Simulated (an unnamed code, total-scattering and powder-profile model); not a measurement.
## The PDF of CaMn₂H₂

Space group P-3m1 (no. 164), a = 3.6774 Å, c = 5.1239 Å.

```csv
site,atom,x,y,z
2d,Mn,2/3,1/3,0.5386
1a,Ca,0,0,0
2d,H,2/3,1/3,0.8476
```

A made-up structure: cell and coordinates come from a PBE relaxation of a made-up starting structure.

Simulated PDF in the usual small-box form: Gaussian pair peaks weighted by bi bj/⟨b⟩² (atomic numbers for X-rays), the baseline −4πρ₀r, resolution damping and a Fourier cut at Qmax. Settings: X-ray weights (bi = Z) (H as D), Uiso Mn 0.0085, Ca 0.0081, H 0.0154 Å², Qmax 27 Å⁻¹, Qdamp 0.06 Å⁻¹, Qbroad 0 Å⁻¹, δ₂ 2.5 Å², r up to 20.0 Å.

Predict G(r) up to 20 Å.

| maximum (Å) | G (Å⁻²) | heaviest pairs near it |
| --- | --- | --- |
| 2.16 | 5.3 | Mn–Mn 2.160 Å, 3 per Mn on average |
| 3.18 | 3.3 | Mn–Ca 3.178 Å, 3 per Mn on average |
| 3.63 | 6.9 | Mn–Mn 3.677 Å, 6 per Mn on average; Ca–Ca 3.677 Å, 6 per Ca on average |
| 4.25 | -1.4 | Mn–Mn 4.265 Å, 3 per Mn on average |

Weights bi bj/⟨b⟩² an atom pair: Mn–Mn 3.01, Mn–Ca 2.41, Mn–H 0.12, Ca–Ca 1.93, Ca–H 0.10, H–H 0.00.

Further pairs under 3.3 Å, not among the heaviest above: Mn–H 1.583 Å, 1 per Mn; Ca–H 2.262 Å, 6 per Ca; H–H 2.636 Å, 3 per H; Mn–H 2.902 Å, 3 per Mn.

Maxima of clear prominence from the shortest distance on, r in Å (G in Å⁻²): 2.16 (5.3), 3.18 (3.3), 3.63 (6.9), 4.25 (-1.4), 5.08 (2.9), 5.65 (-1.3), 6.29 (15.2), 7.35 (0.2), 8.12 (8.0), 8.95 (4.7), 9.66 (6.6), 10.95 (12.1), 11.49 (-0.7), 12.10 (7.8), 12.66 (-1.6), 13.18 (2.4), 14.15 (10.9), 15.05 (4.8), 15.57 (1.3), 15.91 (0.9), 16.79 (11.3), 17.58 (0.8), 18.25 (3.7), 19.02 (5.0), 19.74 (2.8).

```text
 1.00  -1.05   1.20  -1.27   1.40  -1.51   1.60  -1.18
 1.80  -1.88   2.00  -0.61   2.20   4.71   2.40  -2.17
 2.60  -2.71   2.80  -2.69   3.00  -1.08   3.20   3.27
 3.40   2.37   3.60   6.78   3.80   1.61   4.00  -3.14
 4.20  -1.65   4.40  -2.84   4.60  -3.99   4.80  -0.80
 5.00   2.24   5.20   0.88   5.40  -3.78   5.60  -1.48
 5.80  -2.28   6.00   1.43   6.20  12.13   6.40  10.04
 6.60  -4.20   6.80  -5.75   7.00  -4.95   7.20  -2.92
 7.40  -0.17   7.60  -2.35   7.80   0.12   8.00   4.75
 8.20   6.25   8.40  -3.85   8.60  -4.20   8.80  -0.17
 9.00   4.01   9.20  -1.84   9.40   1.03   9.60   5.77
 9.80   1.60  10.00  -5.87  10.20  -5.68  10.40  -5.73
10.60  -3.54  10.80   6.01  11.00  11.23  11.20  -0.63
11.40  -1.21  11.60  -1.77  11.80  -3.08  12.00   5.23
12.20   4.41  12.40  -4.43  12.60  -1.87  12.80  -2.63
13.00  -1.11  13.20   2.35  13.40  -2.62  13.60  -1.56
13.80   0.40  14.00   4.14  14.20   9.74  14.40  -4.88
14.60  -6.67  14.80  -2.09  15.00   4.13  15.20   0.69
15.40  -1.73  15.60   1.19  15.80   0.14  16.00   0.07
16.20  -4.58  16.40  -4.85  16.60   1.61  16.80  11.32
17.00   2.43  17.20  -1.44  17.40  -2.44  17.60   0.69
17.80  -3.70  18.00  -2.67  18.20   3.15  18.40  -0.04
18.60  -2.43  18.80  -0.37  19.00   4.90  19.20  -0.92
19.40  -3.36  19.60   0.24  19.80   2.27  20.00  -0.03
```
(pairs of r in Å and G in Å⁻²)

Partial contributions at the maxima (each with its share of the baseline):

| r (Å) | Mn-Mn | Mn-Ca | Mn-H | Ca-Ca | Ca-H | H-H |
| --- | --- | --- | --- | --- | --- | --- |
| 2.15 | 6.2 | -0.9 | -0.1 | -0.2 | 0.2 | 0.0 |
| 3.20 | -1.6 | 5.3 | -0.1 | -0.3 | -0.1 | 0.0 |
| 3.65 | 4.5 | 0.5 | 0.1 | 1.8 | -0.1 | 0.0 |
| 4.25 | 0.6 | -1.7 | -0.1 | -0.3 | 0.1 | 0.0 |
| 5.10 | 0.7 | 2.0 | 0.2 | 0.1 | -0.1 | 0.0 |
| 5.65 | 1.3 | -2.1 | -0.2 | -0.4 | 0.1 | 0.0 |
| 6.30 | 8.2 | 4.3 | 0.0 | 2.7 | 0.0 | 0.0 |
| 7.35 | 2.4 | -2.7 | 0.1 | 0.4 | 0.0 | 0.0 |
| 8.10 | 1.1 | 5.9 | 0.1 | 0.8 | 0.0 | 0.0 |
| 8.95 | 2.5 | 1.5 | -0.1 | 0.8 | 0.0 | 0.0 |
| 9.65 | 0.5 | 5.6 | 0.0 | 0.4 | 0.1 | 0.0 |
| 10.95 | 7.6 | 1.9 | -0.1 | 2.7 | 0.1 | 0.0 |

Cost of the run (unnamed code, cell relaxation, PBE, spin-polarised, CaMn2H2, 5 atoms, k-mesh 7×7×6, cutoff 420 eV): 33 s of wall time on 4 threads of Arm Neoverse V1, shared host.

[Logs are printed without paths, hosts, clocks, repeated set-up lines and the standing remarks that a program may print on its own settings, such as how far it seeks lower states.]

[A formula made up here can match a known compound.]
